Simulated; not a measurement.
## BaZnCdP2 (built on the sites of a database entry of BaCd2P2): phonon inputs changed

Wanted: the effect of changed and faulty phonon settings on BaZnCdP2 (built on the sites of a database entry of BaCd2P2).

Program: an electronic-structure code. Level of theory: DFT PBEsol, scalar-relativistic, plane waves, PAW. Results are calculated unless marked as measured.

The structure was built from a prototype and need not be the compound's stable phase.

## (1) Set-up

The structure is trigonal, space group P3m1 (No. 156). Conventional cell: a = 4.250 Å, b = 4.250 Å, c = 7.401 Å, α = 90.00°, β = 90.00°, γ = 120.00°. Nearest to Ba lie 6 P at 3.17 to 3.20 Å. Nearest to Zn lie 4 P at 2.56 to 2.62 Å. Nearest to Cd lie 4 P at 2.56 to 2.62 Å. Nearest to P lie 3 Cd at 2.56 Å and 1 Zn at 2.62 Å and 3 Ba at 3.20 Å. P has 3 Zn at 2.56 Å and 1 Cd at 2.62 Å and 3 Ba at 3.17 Å nearest. Farther neighbours are not listed.

## (2) Zone-centre response

The cell comes from relaxations at this level that are not shown. The zone centre comes first: it holds the modes that light can see, as far as symmetry allows. The response to a homogeneous field gives the Born charges and the dielectric tensor.

File input.yaml:

```yaml
crystal:
  lattice:
    - [4.2502132279, 0.0, 0.0]
    - [-2.125106614, 3.6807926269, 0.0]
    - [0.0, 0.0, 7.4013007397]
  atoms:
    - { symbol: Ba, position: [0.0, 0.0, 0.0017844404] }
    - { symbol: Zn, position: [0.6666666667, 0.3333333333, 0.371412393] }
    - { symbol: Cd, position: [0.3333333333, 0.6666666667, 0.627865245] }
    - { symbol: P, position: [0.6666666667, 0.3333333333, 0.7250055923] }
    - { symbol: P, position: [0.3333333333, 0.6666666667, 0.2739323292] }
kpoints:
  mp_grid: { grid: [9, 9, 4] }
hamiltonian:
  xc: pbesol
scf:
  occupations: { method: fixed }
output:
  eigenvalues: true
phonons:
  method: dfpt
  dielectric: true
  rigid_motions: translations
```

Launch:

```console
$ dft run input.yaml --threads 8 --pin off --max-ram 14336MiB --backend cpu --events-out ev --progress --plain --runs-dir out
```

Numbers of over 12 decimals in the logs are rounded to 6 here.

Output:

```text
Engine: dft, x86_64-unknown-linux-gnu
Pseudopotentials: kind: paw
Pseudopotential: Ba, paw, valence charge 10, recommended cutoff 420 eV (normal), Ba.paw
Pseudopotential: Zn, paw, valence charge 12, recommended cutoff 420 eV (normal), Zn.paw
Pseudopotential: Cd, paw, valence charge 20, recommended cutoff 420 eV (normal), Cd.paw
Pseudopotential: P, paw, valence charge 5, recommended cutoff 420 eV (normal), P.paw
Functional definition: PBEsol
  exchange = pbesol_x
  correlation = pbesol_c
Crystal: 5 atoms, lattice volume = 115.787 Å³
Basis set: ecut = 420 eV, 2275 PW (Γ), exchange–correlation on 60×60×100 points (8 copies of the dense FFT grid, shifted against one another)
Bands: 32, of which v1, the nominal top of the filled ones, is band 26 counted from 1 (25 counted from 0)
Symmetry: 6 space group operations
k-points: 95 of 324 (irreducible under 2 space group operations, time reversal used)
Non-local potential: Ba, projectors of the file, l = 0: 3, l = 1: 2, l = 2: 2, l = 3: 2
Non-local potential: Zn, projectors of the file, l = 0: 2, l = 1: 2, l = 2: 3, l = 3: 1
Non-local potential: Cd, projectors of the file, l = 0: 3, l = 1: 2, l = 2: 2, l = 3: 1
Non-local potential: P, projectors of the file, l = 0: 2, l = 1: 2, l = 2: 2
PAW form: soft (Blöchl's): semilocal exchange-correlation on the pseudo side does not see the compensation charge
PAW frozen core: Ba, regenerated for the run's functional, and the local potential with it (the file was generated under x = pbe(κ = 0.804, μ = 0.219515), c = pbe(β = 0.066725))
PAW frozen core: Zn, regenerated for the run's functional, and the local potential with it (the file was generated under x = pbe(κ = 0.804, μ = 0.219515), c = pbe(β = 0.066725))
PAW frozen core: Cd, regenerated for the run's functional, and the local potential with it (the file was generated under x = pbe(κ = 0.804, μ = 0.219515), c = pbe(β = 0.066725))
PAW frozen core: P, regenerated for the run's functional, and the local potential with it (the file was generated under x = pbe(κ = 0.804, μ = 0.219515), c = pbe(β = 0.066725))
PAW one-centre angular grid: Ba, 194 points (default); XC on 64 Gauss nodes
PAW one-centre angular grid: Zn, 590 points (default); XC on 64 Gauss nodes
PAW one-centre angular grid: Cd, 590 points (default); XC on 64 Gauss nodes
PAW one-centre angular grid: P, 110 points (default); XC on 64 Gauss nodes
Initial density: superposition of atomic densities (neutral atoms: chi_scale 0, normalization atom), corrected by the library's trained network
Initial wavefunctions: pseudopotential atomic-orbital guess
Functional: x = pbesol(κ = 0.804, μ = 0.123457), c = pbesol(β = 0.046)
SCF iter   1: F=—  HF=-18810.764548 eV  |F-HF|=—  |Δ(HF+E_count)|=         —  Δρ=5.21e-3  dr2=4.70e-2  ethr=1.77e-3  ⟨swp⟩=5.1  Hψ=12095  notcnv=0  defer=312
preconditioner: auto → Resta (q_TF=auto, 2.388 Å⁻¹)  ε∞=5.8  [insulator: Δε(μ)=0.540 eV  Ē_g=10.258 eV  n_scr=22 (ndim 8)  ℏωp=22.4 eV  f_vac=0.013  ε∞_Penn≈5.8]
SCF iter   2: F=—  HF=-18810.751447 eV  |F-HF|=—  |Δ(HF+E_count)|=   1.31e-2  Δρ=2.08e-3  dr2=9.48e-3  ethr=9.05e-5  ⟨swp⟩=2.2  Hψ=6465  notcnv=0  defer=379
SCF iter   3: F=—  HF=-18810.749489 eV  |F-HF|=—  |Δ(HF+E_count)|=   1.96e-3  Δρ=1.09e-3  dr2=1.11e-3  ethr=1.82e-5  ⟨swp⟩=3.0  Hψ=4644  notcnv=0  defer=379
SCF iter   4: F=—  HF=-18810.749138 eV  |F-HF|=—  |Δ(HF+E_count)|=   3.51e-4  Δρ=4.21e-4  dr2=2.30e-4  ethr=2.13e-6  ⟨swp⟩=2.0  Hψ=5436  notcnv=0  defer=380
SCF iter   5: F=—  HF=-18810.749146 eV  |F-HF|=—  |Δ(HF+E_count)|=   8.05e-6  Δρ=1.57e-4  dr2=4.66e-5  ethr=4.42e-7  ⟨swp⟩=2.0  Hψ=4085  notcnv=0  defer=380
SCF iter   6: F=—  HF=-18810.749154 eV  |F-HF|=—  |Δ(HF+E_count)|=   8.40e-6  Δρ=5.17e-5  dr2=4.56e-6  ethr=8.97e-8  ⟨swp⟩=2.4  Hψ=5318  notcnv=0  defer=379
SCF iter   7: F=—  HF=-18810.749175 eV  |F-HF|=—  |Δ(HF+E_count)|=   2.04e-5  Δρ=1.49e-5  dr2=6.39e-7  ethr=8.76e-9  ⟨swp⟩=2.0  Hψ=4600  notcnv=0  defer=379
SCF iter   8: F=—  HF=-18810.749175 eV  |F-HF|=—  |Δ(HF+E_count)|=   6.65e-8  Δρ=6.03e-6  dr2=7.38e-8  ethr=1.23e-9  ⟨swp⟩=2.0  Hψ=5168  notcnv=0  defer=379
SCF iter   9: F=—  HF=-18810.749175 eV  |F-HF|=—  |Δ(HF+E_count)|=   5.63e-8  Δρ=1.67e-6  dr2=5.27e-9  ethr=1.42e-10  ⟨swp⟩=2.0  Hψ=4866  notcnv=0  defer=379
SCF iter  10: F=—  HF=-18810.749175 eV  |F-HF|=—  |Δ(HF+E_count)|=   2.56e-9  Δρ=4.91e-7  dr2=2.27e-10  ethr=1.01e-11  ⟨swp⟩=2.1  Hψ=5207  notcnv=0  defer=379
SCF iter  11: F=-18810.749175 eV  HF=-18810.749175 eV  |F-HF|=1.82e-11  |Δ(HF+E_count)|=  1.27e-10  Δρ=1.37e-7  dr2=3.47e-11  ethr=1.00e-12  ⟨swp⟩=17.0  Hψ=25637  notcnv=0
SCF 1 converged in 11 iterations: F = -18810.749175 eV  dr2 = 3.47e-11
  greatest PAW one-centre occupation: 1.000 electrons in one spin orbital (limit 2), on the Cd atom at site 2 (counted from 0), in its partial waves of l = 0
NSCF: frozen V_eff on 4 k-points
DFPT response loops at Γ: preconditioner auto → Resta (q_TF=auto, 2.388 Å⁻¹)  ε∞=10.0 (no band partly filled); β = 1.00, the filter's whole step (`scf.mixing.beta` (0.50) is not read by the response loops at its default; to damp them type it under 1.00, their step now; it binds the ground state too); Broyden in place of MSR1
── the response to a field inside a basis, on 12×12×6 k-points: an SCF that follows is theirs, and a resumed run solves both again ──
Bands: 27, of which v1, the nominal top of the filled ones, is band 26 counted from 1 (25 counted from 0)
k-points: 234 of 864 (irreducible under 2 space group operations, time reversal used)
Initial density: handed on by an earlier stage of this run
Initial wavefunctions: pseudopotential atomic-orbital guess (no wavefunctions were taken with the density)
Eigensolver: Dense (234 Hₖ)
SCF iter   1: F=—  HF=-18810.733070 eV  |F-HF|=—  |Δ(HF+E_count)|=         —  Δρ=1.77e-4  dr2=1.32e-5  ethr=1.00e-1
preconditioner: auto → Resta (q_TF=auto, 2.388 Å⁻¹)  ε∞=7.7  [insulator: Δε(μ)=0.785 eV  Ē_g=8.616 eV  n_scr=22 (ndim 8)  ℏωp=22.4 eV  f_vac=0.011  ε∞_Penn≈7.7]
SCF iter   2: F=—  HF=-18810.733071 eV  |F-HF|=—  |Δ(HF+E_count)|=   1.52e-6  Δρ=1.35e-4  dr2=1.01e-5  ethr=2.54e-8
SCF iter   3: F=—  HF=-18810.733073 eV  |F-HF|=—  |Δ(HF+E_count)|=   1.87e-6  Δρ=6.12e-5  dr2=2.27e-6  ethr=1.93e-8
SCF iter   4: F=-18810.733071 eV  HF=-18810.733070 eV  |F-HF|=4.90e-8  |Δ(HF+E_count)|=   2.40e-6  Δρ=7.46e-6  dr2=6.58e-8  ethr=4.36e-9
SCF 1 converged in 4 iterations: F = -18810.733071 eV  dr2 = 6.58e-8
DFPT response loops at Γ: preconditioner auto → Resta (q_TF=auto, 2.388 Å⁻¹)  ε∞=8.7 (no band partly filled); β = 1.00, the filter's whole step (`scf.mixing.beta` (0.50) is not read by the response loops at its default; to damp them type it under 1.00, their step now; it binds the ground state too); Broyden in place of MSR1
WARN: field response: inside a basis, on 12×12×6 points, no mesh in reach settles it: take ε∞, Z* and everything formed from them with what they may err, as stated (eps_inf_uncertainty, zstar_uncertainty_e), and compare with field_mesh: kpoints on a denser kpoints.mp_grid
WARN: field response: ε∞ stands inside a basis, on 12×12×6 points; the force constants stand on the 9×9×4 k-mesh, whose period is 8.45 times the interband length at k = (0.0000, 0.0000, 0.0000), direct gap 0.598 eV, under 14: take them and everything formed from them as unconverged, and compare with a denser kpoints.mp_grid
SCF converged after 11 iterations
Free energy (F): -18810.749175 eV
Harris-Foulkes:  -18810.749175 eV  (|F-HF|=1.82e-11)
Internal energy: -18810.749175 eV  (E = F + TS)
E sigma→0 (E₀):  -18810.749175 eV
Fermi energy:    9.288817 eV
--- Per-component energies (eV) ---
  E_band       = -455.327442
  E_kinetic    = 946.034363
  E_local      = -6696.151081  (includes V_loc(G=0)·N_el)
  E_nonlocal   = 776.792800
  E_hartree    = 3018.039790
  E_xc         = -601.777430
  E_vxc        = -532.934560  (∫ρ·V_xc dr)
  E_paw        = -12051.816396  (= ΣΔE_a)
  E_vpaw       = -985.147932  (= ΣTr[D̂ρ^β])
  E_aug_tail   = -0.000344  (compensation charges beyond the density's cutoff)
  E_ewald      = -4203.253816
  E_core_change = 1.382940  (= ΣΔE_core)
  E_smearing   = -0.000000  (= −TS)
  E_closure    = -0.000000  (closes the sum)
  Σ components = -18810.749175   (vs F -18810.749175, Δ=0.00e0)
--- Band table (eV; the first three rows and the last of 95) ---
  k-point 0: bands = [... 22 lower, 8.0496, 9.1648, 9.2888, 9.2888, 9.8871, 10.4724, 11.1114, 12.1102, ... 2 higher]
  k-point 1: bands = [... 22 lower, 8.1661, 8.3139, 9.0437, 9.0437, 9.9497, 11.0888, 11.4955, 12.1589, ... 2 higher]
  k-point 2: bands = [... 22 lower, 8.3836, 8.3836, 8.7164, 8.7164, 9.8997, 11.2459, 12.0841, 12.0841, ... 2 higher]
  k-point 94: bands = [... 22 lower, 6.5475, 7.2346, 7.6984, 8.1212, 11.0911, 11.4225, 12.3905, 13.2011, ... 2 higher]
--- Phonons (Γ-DFPT): 10 representative perturbations + reference, on 95 of 324 k-points (Σ response iterations 36) ---
  k mesh reduced under 2 symmetry operations, with k and −k counted as one. Each operation leaves every solved perturbation unchanged. A smaller set is not considered because the run solves the response to a homogeneous field
  ASR residual: 1.077e-4 → 0.000e0 eV/Å²; symmetrization residual: 4.133e-5 eV/Å²
  ASR residual per site (eV/Å²): 3.88e-5 7.80e-5 3.44e-5 1.08e-4 1.93e-5
  Γ frequencies (cm⁻¹): 0.00 0.00 0.00 69.42 69.42 89.23 89.23 113.25 135.63 182.19 203.59 203.59 270.27 270.27 282.88
  ε∞ (high-frequency dielectric tensor):
       12.807917    -0.000000    -0.000000
       -0.000000    12.807917    -0.000000
       -0.000000    -0.000000    12.221326
  ε⁰ (static dielectric tensor: ions relaxed, cell fixed):
       20.103047    -0.000000    -0.000000
       -0.000000    20.103047     0.000000
       -0.000000     0.000000    28.865644
  ε⁰ − ε∞ (ionic part):
        7.295130    -0.000000    -0.000000
       -0.000000     7.295130     0.000000
       -0.000000     0.000000    16.644317
  softest optical mode at Γ: 69.42 cm⁻¹; the repairs (sum rule, projections) moved no ω² at Γ by more than (2.53 cm⁻¹)²
  Born effective charges Z* (e; rows j = field, columns β = displacement):
    site 0:
         2.41281    0.00000   -0.00000
         0.00000    2.41281   -0.00000
        -0.00000   -0.00000    4.19075
    site 1:
         2.09548    0.00000   -0.00000
         0.00000    2.09548   -0.00000
        -0.00000   -0.00000    1.65649
    site 2:
         1.90252    0.00000   -0.00000
        -0.00000    1.90252   -0.00000
        -0.00000   -0.00000    1.38513
    site 3:
        -3.09719   -0.00000    0.00000
        -0.00000   -3.09719    0.00000
         0.00000    0.00000   -3.72762
    site 4:
        -3.31362   -0.00000    0.00000
        -0.00000   -3.31362    0.00000
         0.00000    0.00000   -3.50475
  Z* charge neutrality: 1.512e-2 e pre-enforcement
  solved inside a basis spanned on kpoints, on 12×12×6 k-points, which do not settle them: ε∞ is read to err by 9.9e-2, Z* by 5.6e-2 e (field_mesh: kpoints solves on kpoints); Z* is corrected for what the basis lacks
  optical modes at Γ without the LO–TO term, one row a degenerate level:
      ω (cm⁻¹)  modes    IR ((D/Å)²/amu)
         69.42      2             0.0109
         89.23      2             0.2566
        113.25      1             2.4274
        135.63      1             4.2265
        182.19      1            15.3234
        203.59      2            24.1625
        270.27      2            12.7578
        282.88      1             1.8342
  optical modes at Γ + LO–TO along q̂ = [1.0000, 0.0000, 0.0000]:
      ω (cm⁻¹)  modes    IR ((D/Å)²/amu)
         69.42      1             0.0054
         69.46      1             0.0020
         89.23      1             0.1283
         89.85      1             0.0465
        113.25      1             2.4274
        135.63      1             4.2265
        182.19      1            15.3234
        203.59      1            12.0812
[...]
optical modes at Γ + LO–TO along q̂ = [0.0000, 1.0000, 0.0000]:
      ω (cm⁻¹)  modes    IR ((D/Å)²/amu)
[...]
230.96      1             4.7423
        270.27      1             6.3789
        282.88      1             1.8342
        296.28      1            13.8030
  optical modes at Γ + LO–TO along q̂ = [0.0000, 0.0000, 1.0000]:
      ω (cm⁻¹)  modes    IR ((D/Å)²/amu)
         69.42      2             0.0109
         89.23      2             0.2566
        117.61      1             0.1671
        144.77      1             0.5624
        203.59      2            24.1625
        242.88      1            14.2564
        270.27      2            12.7578
        294.18      1             8.8256
```

It took 2.4 min on 8 threads of Intel Xeon Platinum 8259CL at 2.50GHz (Skylake/Cascade Lake), shared host; peak memory 2.5 GiB.

Numbers from this step:

```yaml
gap_on_the_k_mesh: 0.5983 eV
volume_per_atom: 23.16 Å³
sum_rule_residual_before_enforcement: 1.08e-4 eV/Å²
miss_of_the_charge_sum_rule: 0.01512 e
estimated_error_of_the_dielectric_tensor: 0.09917
estimated_error_of_the_born_charges: 0.05569 e
point_group: 3m
highest_optical_mode_at_the_zone_centre_no_lo_to_term: 282.9 cm⁻¹
lowest_optical_zone_centre_mode: 69.42 cm⁻¹
mean_high_frequency_dielectric_constant: 12.61
largest_born_charge_third_of_the_trace: -3.377 e
mean_static_dielectric_constant: 23.02
top_of_the_zone_centre_spectrum_with_the_field: 296.3 cm⁻¹
```

Without the LO-TO term. Patterns of degenerate modes are one choice out of their space. Modes at Γ, with each element's share of the kinetic energy:

```csv
mode,frequency (cm⁻¹),symmetry,Ba %,Zn %,Cd %,P %
1,0.0,acoustic,36,17,30,16
2,0.0,acoustic,36,17,30,16
3,0.0,acoustic,36,17,30,16
4,69.4,E,10,20,52,18
5,69.4,E,10,20,52,18
6,89.2,E,51,42,3,4
7,89.2,E,51,42,3,4
8,113.2,A1,17,28,52,4
9,135.6,A1,46,42,0,12
10,182.2,A1,1,13,15,71
11,203.6,E,3,20,0,78
12,203.6,E,3,20,0,78
13,270.3,E,0,0,16,84
14,270.3,E,0,0,16,84
15,282.9,A1,0,0,3,96
```

Displacements in mode 4 (69.4 cm⁻¹), the largest set to 1:
```
Ba1  0.11 -0.40  0.00
Zn2  0.23 -0.82  0.00
Cd3 -0.28  1.00  0.00
P4  -0.21  0.74  0.00
P5   0.24 -0.86  0.00
```

Displacements in mode 6 (89.2 cm⁻¹), the largest set to 1:
```
Ba1  0.01  0.75  0.00
Zn2 -0.02 -1.00  0.00
Cd3  0.00 -0.21  0.00
P4   0.00 -0.04  0.00
P5  -0.01 -0.44  0.00
```

Before it was imposed, the acoustic sum rule was missed by 1.1e-4 eV/Å² and the charge sum rule by 0.015 e. Small misses are needed for a sound result but don't prove that mesh and cutoff are converged. The lowest optical mode is real, 69.4 cm⁻¹.

The log warns of the k mesh: “the force constants stand on the 9×9×4 k-mesh, whose period is 8.45 times the interband length at k = (0.0000, 0.0000, 0.0000), direct gap 0.598 eV, under 14: take them and everything formed from them as unconverged”.

(Continued in part 2 of 2.)

[Logs are printed without paths, hosts, clocks, repeated set-up lines and the standing remarks that a program may print on its own settings, such as how far it seeks lower states.]

[Hosts, paths, dates, database ids (printed as entryN), source tags and the programs' standing remarks are cut or masked in the printed files.]
